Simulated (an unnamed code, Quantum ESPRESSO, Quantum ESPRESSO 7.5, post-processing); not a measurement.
## H₂ in line between two Zn chains: ballistic transmission

Aim: the zero-bias transmission with pwcond for this junction: H₂ in line between two Zn chains.

Method: plane-wave DFT, PBE, GBRV ultrasoft pseudopotentials (cross-check by the unnamed code with PAW datasets), in Quantum ESPRESSO 7.5.

This is a report of a sequence of runs, with most program output left out.

### Step 1. Set-up

The cell holds 14 atoms: 12 Zn and 2 H. Cell: a = 7.500 Å, b = 7.500 Å, c = 32.471 Å, α = 90.0°, β = 90.0°, γ = 90.0°. Regions: left lead, 6 atoms (6 Zn); channel, 2 atoms (2 H); right lead, 6 atoms (6 Zn). Vacuum lies along a and b. The structure is stacked along c, and the current runs across the ab planes.

### Step 2. Self-consistent run

One periodic cell holds a stretch of lead, the junction and more lead; the atoms stay as built.

Input file scf.in:

```
&control
  prefix = 'scf'
  outdir = './out'
  pseudo_dir = './pseudo'
  calculation = 'scf'
  tprnfor = .true.
/
&system
  ibrav = 0
  nat = 14
  ntyp = 2
  ecutwfc = 34
  ecutrho = 170
  occupations = 'smearing'
  smearing = 'mv'
  degauss = 0.01
/
&electrons
  conv_thr = 1e-07
  mixing_beta = 0.25
  electron_maxstep = 120
  mixing_mode = 'local-TF'
/
ATOMIC_SPECIES
  Zn  65.3800  zn_pbe_v1.uspp.F.UPF
  H   1.0080  h_pbe_v1.4.uspp.F.UPF
CELL_PARAMETERS angstrom
  7.50000000000000 0.00000000000000 0.00000000000000
  0.00000000000000 7.50000000000000 0.00000000000000
  0.00000000000000 0.00000000000000 32.47100000000000
ATOMIC_POSITIONS crystal
  Zn  0.500000000000 0.500000000000 0.000000000000
  Zn  0.500000000000 0.500000000000 0.080071448369
  Zn  0.500000000000 0.500000000000 0.160142896739
  Zn  0.500000000000 0.500000000000 0.240214345108
  Zn  0.500000000000 0.500000000000 0.320285793477
  Zn  0.500000000000 0.500000000000 0.400357241847
  H   0.500000000000 0.500000000000 0.446875673678
  H   0.500000000000 0.500000000000 0.473052877953
  Zn  0.500000000000 0.500000000000 0.519571309784
  Zn  0.500000000000 0.500000000000 0.599642758153
  Zn  0.500000000000 0.500000000000 0.679714206523
  Zn  0.500000000000 0.500000000000 0.759785654892
  Zn  0.500000000000 0.500000000000 0.839857103261
  Zn  0.500000000000 0.500000000000 0.919928551631
K_POINTS automatic
  1 1 3 0 0 0
```

On the command line:

```console
OMP_NUM_THREADS=1 mpirun -n 4 pw.x -nk 1 -in scf.in > scf.out
```

Read from the output:

* free energy: -75374.2207 eV
* Fermi energy: -0.6876 eV

The run needed 22 iterations to bring the estimated error under 1e-07 Ry; the largest force on any atom, held or free, is 2.80 eV/Å.

### Step 3. The open system

prefixt takes both regions from one run: the lead from 0 to bdl, the scattering region from bdl to bds (units of alat). ikind = 1 puts the same lead on both sides. The program's T_tot counts both spins in a run without spin; the tables below give T per spin.

Input file cond.in:

```
&inputcond
  outdir = './out'
  prefixt = 'scf'
  tran_file = 'cond.dat'
  bdl = 0.6933333333
  bds = 4.3294666667
  ikind = 1
  ewind = 4.0
  epsproj = 1e-05
  nz1 = 7
  energy0 = 2.0
  denergy = -0.1
/
1
  0.00000000 0.00000000 1.00000000
41
```

On the command line:

```console
OMP_NUM_THREADS=1 mpirun -n 4 pwcond.x -in cond.in > cond.out
```

The run finished, but its numbers are not taken as the system's. The fault: a transmission that the second code doesn't bear out within a factor of two.

### Step 4. The open system, with ewind = 2.0 and epsproj = 0.001

A sensitivity test on the input.

Input file cond.w.in:

```
&inputcond
  outdir = './out'
  prefixt = 'scf'
  tran_file = 'cond.w.dat'
  bdl = 0.6933333333
  bds = 4.3294666667
  ikind = 1
  ewind = 2.0
  epsproj = 0.001
  nz1 = 7
  energy0 = 2.0
  denergy = -0.1
/
1
  0.00000000 0.00000000 1.00000000
41
```

On the command line:

```console
OMP_NUM_THREADS=1 mpirun -n 4 pwcond.x -in cond.w.in > cond.w.out
```

The changed values were drawn from a wide range, not chosen for quality; the comparison shows what they did here together.

### Step 5. The same in the unnamed code

As a check, the same structure is run in the unnamed code.

Level of this step: plane-wave DFT, PBE, unnamed-code PAW (unnamed code).

Input file input.yaml:

```yaml
crystal:
  lattice:
    - [7.5, 0.0, 0.0]
    - [0.0, 7.5, 0.0]
    - [0.0, 0.0, 32.471]
  atoms:
    - { symbol: Zn, position: [0.5, 0.5, 0.0] }
    - { symbol: Zn, position: [0.5, 0.5, 0.0800714484] }
    - { symbol: Zn, position: [0.5, 0.5, 0.1601428967] }
    - { symbol: Zn, position: [0.5, 0.5, 0.2402143451] }
    - { symbol: Zn, position: [0.5, 0.5, 0.3202857935] }
    - { symbol: Zn, position: [0.5, 0.5, 0.4003572418] }
    - { symbol: H, position: [0.5, 0.5, 0.4468756737] }
    - { symbol: H, position: [0.5, 0.5, 0.473052878] }
    - { symbol: Zn, position: [0.5, 0.5, 0.5195713098] }
    - { symbol: Zn, position: [0.5, 0.5, 0.5996427582] }
    - { symbol: Zn, position: [0.5, 0.5, 0.6797142065] }
    - { symbol: Zn, position: [0.5, 0.5, 0.7597856549] }
    - { symbol: Zn, position: [0.5, 0.5, 0.8398571033] }
    - { symbol: Zn, position: [0.5, 0.5, 0.9199285516] }
kpoints:
  mp_grid: { grid: [1, 1, 4] }
hamiltonian:
  xc: pbe
scf:
  occupations: { method: fermi_dirac, width: 0.1 }
  convergence: { dr2_threshold: 1.0e-08 }
output:
  transmission:
    leads: [[0, 1]]
    e_range: [-2.0, 2.0]
    de: 0.05
    kmesh: [1, 1]
    reduced_basis: true
  write_potential: true
  write_density: true
  volumetric_format: npy
```

On the command line:

```console
dft run input.yaml --threads 4 --pin off --max-ram 8192MiB --backend cpu --events-out ev --progress --plain --runs-dir out
```

Elapsed: 34 s, on 4 threads; peak memory 2.8 GiB.

Read from the output:

- free energy: -39846.9044 eV
- energy at zero smearing: -39846.7827 eV
- smearing term TS: 0.2433 eV
- Fermi energy: -1.039 eV
- symmetry operations: 16
- transmission at the Fermi level, one spin: 0.9105
- lead channels at the Fermi level, one spin: 1
- step of the lead's Hamiltonian over a period: 2.1 meV

Per spin. Transmission against energy, zero at the Fermi level:

| energy (eV) | transmission |
| --- | --- |
| -2.00 | 0.964 |
| -1.85 | 0.969 |
| -1.70 | 0.972 |
| -1.60 | 0.975 |
| -1.45 | 0.978 |
| -1.30 | 0.980 |
| -1.15 | 0.982 |
| -1.05 | 0.983 |
| -0.90 | 0.984 |
| -0.75 | 0.985 |
| -0.60 | 0.986 |
| -0.50 | 0.985 |
| -0.35 | 0.984 |
| -0.20 | 0.981 |
| -0.05 | 0.961 |
| 0.00 | 0.911 |
| 0.05 | 0 |
| 0.20 | 0 |
| 0.30 | 1.98 |
| 0.35 | 1.83 |
| 0.50 | 1.49 |
| 0.60 | 2.36 |
| 0.75 | 2.31 |
| 0.90 | 2.29 |
| 1.05 | 2.27 |
| 1.15 | 2.26 |
| 1.30 | 2.23 |
| 1.45 | 2.16 |
| 1.60 | 1.90 |
| 1.70 | 1.46 |
| 1.85 | 1.88 |
| 2.00 | 2.96 |

Per spin. Open channels against energy, zero at the Fermi level:

| energy (eV) | open channels |
| --- | --- |
| -2.00 | 1 |
| -1.90 | 1 |
| -1.80 | 1 |
| -1.70 | 1 |
| -1.55 | 1 |
| -1.45 | 1 |
| -1.35 | 1 |
| -1.25 | 1 |
| -1.15 | 1 |
| -1.05 | 1 |
| -0.90 | 1 |
| -0.80 | 1 |
| -0.70 | 1 |
| -0.60 | 1 |
| -0.50 | 1 |
| -0.40 | 1 |
| -0.25 | 1 |
| -0.15 | 1 |
| -0.05 | 1 |
| 0.00 | 1 |
| 0.05 | 0 |
| 0.15 | 0 |
| 0.25 | 0 |
| 0.40 | 2 |
| 0.50 | 2 |
| 0.60 | 3 |
| 0.70 | 3 |
| 0.80 | 3 |
| 0.90 | 3 |
| 1.05 | 3 |
| 1.15 | 3 |
| 1.25 | 3 |
| 1.35 | 3 |
| 1.45 | 3 |
| 1.55 | 3 |
| 1.70 | 3 |
| 1.80 | 3 |
| 1.90 | 3 |
| 2.00 | 4 |

### Step 6. All levels side by side

All levels:

| step | T at the Fermi level (per spin) | conductance (G0) | r.m.s. T(E) from the first | CPU time of the step (s) | peak memory (GiB) |
| --- | --- | --- | --- | --- | --- |
| unnamed code | 0.9105 | - | 0 | 124.1 | 2.79 |
| pwcond | 0.3969 | 0.3969 | 0.2259 | - | - |
| pwcond, changed setting | 0.9265 | 0.9265 | 0.2022 | - | - |

Per spin. Transmission against energy, zero at the Fermi level:

| energy (eV) | unnamed code | pwcond | pwcond, changed setting |
| --- | --- | --- | --- |
| -2.00 | 0.964 | 0.963 | 0.964 |
| -1.90 | 0.967 | 0.966 | 0.967 |
| -1.80 | 0.970 | 0.969 | 0.969 |
| -1.70 | 0.972 | 0.971 | 0.972 |
| -1.60 | 0.975 | 0.973 | 0.974 |
| -1.50 | 0.977 | 0.975 | 0.976 |
| -1.40 | 0.978 | 0.977 | 0.978 |
| -1.20 | 0.981 | 0.980 | 0.980 |
| -1.10 | 0.983 | 0.981 | 0.982 |
| -1.00 | 0.984 | 0.982 | 0.983 |
| -0.90 | 0.984 | 0.983 | 0.983 |
| -0.80 | 0.985 | 0.983 | 0.984 |
| -0.70 | 0.985 | 0.984 | 0.985 |
| -0.60 | 0.986 | 0.984 | 0.985 |
| -0.50 | 0.985 | 0.984 | 0.985 |
| -0.40 | 0.985 | 0.984 | 0.985 |
| -0.30 | 0.983 | 0.983 | 0.984 |
| -0.20 | 0.981 | 0.980 | 0.981 |
| -0.10 | 0.973 | 0.970 | 0.975 |
| 0.00 | 0.911 | 0.397 | 0.927 |
| 0.10 | 0 | 0 | 0 |
| 0.20 | 0 | 0 | 0 |
| 0.30 | 1.98 | 1.64 | 1.70 |
| 0.40 | 1.68 | 1.41 | 1.43 |
| 0.50 | 1.49 | 1.34 | 1.35 |
| 0.60 | 2.36 | 2.27 | 2.26 |
| 0.70 | 2.32 | 2.27 | 2.27 |
| 0.80 | 2.30 | 2.27 | 2.27 |
| 0.90 | 2.29 | 2.26 | 2.27 |
| 1.00 | 2.28 | 2.26 | 2.26 |
| 1.10 | 2.27 | 2.24 | 2.25 |
| 1.20 | 2.26 | 2.22 | 2.23 |
| 1.40 | 2.19 | 2.07 | 2.08 |
| 1.50 | 2.11 | 1.82 | 1.86 |
| 1.60 | 1.90 | 1.37 | 1.40 |
| 1.70 | 1.46 | 1.70 | 1.65 |
| 1.80 | 1.54 | 2.16 | 2.14 |
| 1.90 | 2.15 | 3.02 | 3.02 |
| 2.00 | 2.96 | 3.02 | 3.03 |

### Step 7. Outcome

```yaml
conductance_by_pwcond_in_doubt: 0.397 G₀
conductance_by_dft: 0.911 G₀
```

In words: pwcond (PBE, GBRV ultrasoft) gives 0.397 G₀ and the unnamed code (PAW) 0.911 G₀ a cell at the Fermi level; the pwcond value is in doubt, since it shows a transmission that the second code doesn't bear out within a factor of two. No independent third code was run. A band edge of the second code's lead lies within 0.06 eV of the Fermi level, so the channel count there hangs on small shifts and on temperature. The geometry is as built, not relaxed, and the leads are short.

[Logs are printed without paths, hosts, clocks, repeated set-up lines and the standing remarks that a program may print on its own settings, such as how far it seeks lower states.]

[Hosts, paths, dates, database ids (printed as entryN), source tags and the programs' standing remarks are cut or masked in the printed files.]

[Maps of the electrostatic potential energy from the unnamed code leave out the sawtooth potential of an applied field or a dipole correction, so their vacuum need not be flat; planar profiles and work functions include it.]
